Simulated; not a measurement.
Entries from a set of simulations; values are calculated unless marked as measured.

### Simulated STM of Ti2CF2 MXene, 3 layers, AA

The cell holds 15 atoms: 6 F, 6 Ti and 3 C. Its edges and angles: a = 3.039 Å, b = 3.039 Å, c = 36.220 Å, α = 90.0°, β = 90.0°, γ = 120.0°. Vacuum lies along c.

| Quantity | Value |
| --- | --- |
| method | plane-wave DFT, PBE-D4, built-in PAW; Tersoff-Hamann images (and 1 further level or step) |
| program | unnamed code |
| settings of one run | cutoff 600 eV, 24×24×1 k-mesh, Fermi-Dirac occupations, smearing width 0.05 eV, surface Ti2CF2 MXene, 3 layers, AA, biases (-0.8, -2, -3, 0.8, 2, 3) V, heights (3, 4.5) Å |
| cost | 4 runs, 10 min in all on 4 threads of Intel Xeon Platinum 8259CL at 2.50GHz (Skylake/Cascade Lake), shared host (the runs of this entry) |
| notes | The program’s warnings: xc potential rough in thin density. The first relaxation ran with spin and lost its moment, and the later runs have none; other magnetic states were not tried. The MXene’s terminations sit over the metal atoms of its far layer; the site over carbon or nitrogen, which some compounds prefer, was not run. |
| work function | 4.80 eV |
| filled states, sample bias -0.8 V, setpoint the mean density at 3 Å | corrugation 0.27 Å, highest over F |
| filled states, sample bias -0.8 V, setpoint the mean density at 4.5 Å | corrugation 0.077 Å, highest over F |
| filled states, sample bias -2 V, setpoint the mean density at 3 Å | corrugation 0.29 Å, highest over F |
| filled states, sample bias -2 V, setpoint the mean density at 4.5 Å | corrugation 0.094 Å, highest over F |
| filled states, sample bias -3 V, setpoint the mean density at 3 Å | corrugation 0.28 Å, highest over F |
| filled states, sample bias -3 V, setpoint the mean density at 4.5 Å | corrugation 0.091 Å, highest over F |
| empty states, sample bias +0.8 V, setpoint the mean density at 3 Å | corrugation 0.20 Å, highest over F |
| empty states, sample bias +0.8 V, setpoint the mean density at 4.5 Å | corrugation 0.042 Å, highest over F |
| empty states, sample bias +2 V, setpoint the mean density at 3 Å | corrugation 0.067 Å, highest over F |
| empty states, sample bias +2 V, setpoint the mean density at 4.5 Å | corrugation 0.019 Å, highest over F |
| empty states, sample bias +3 V, setpoint the mean density at 3 Å | corrugation 0.028 Å, highest over F |
| empty states, sample bias +3 V, setpoint the mean density at 4.5 Å | corrugation 0.012 Å, highest over F |

The bright spots lie over F in the filled states and over F in the empty states, with corrugations from 0.012 to 0.29 Å. Between 3 and 5 Å the density falls as exp(−2κz) with κ from 0.87 to 1.39 Å⁻¹, so the current drops by a factor of 5.7 to 16 per ångström.

[Hosts, paths, dates, database ids (printed as entryN), source tags and the programs' standing remarks are cut or masked in the printed files.]
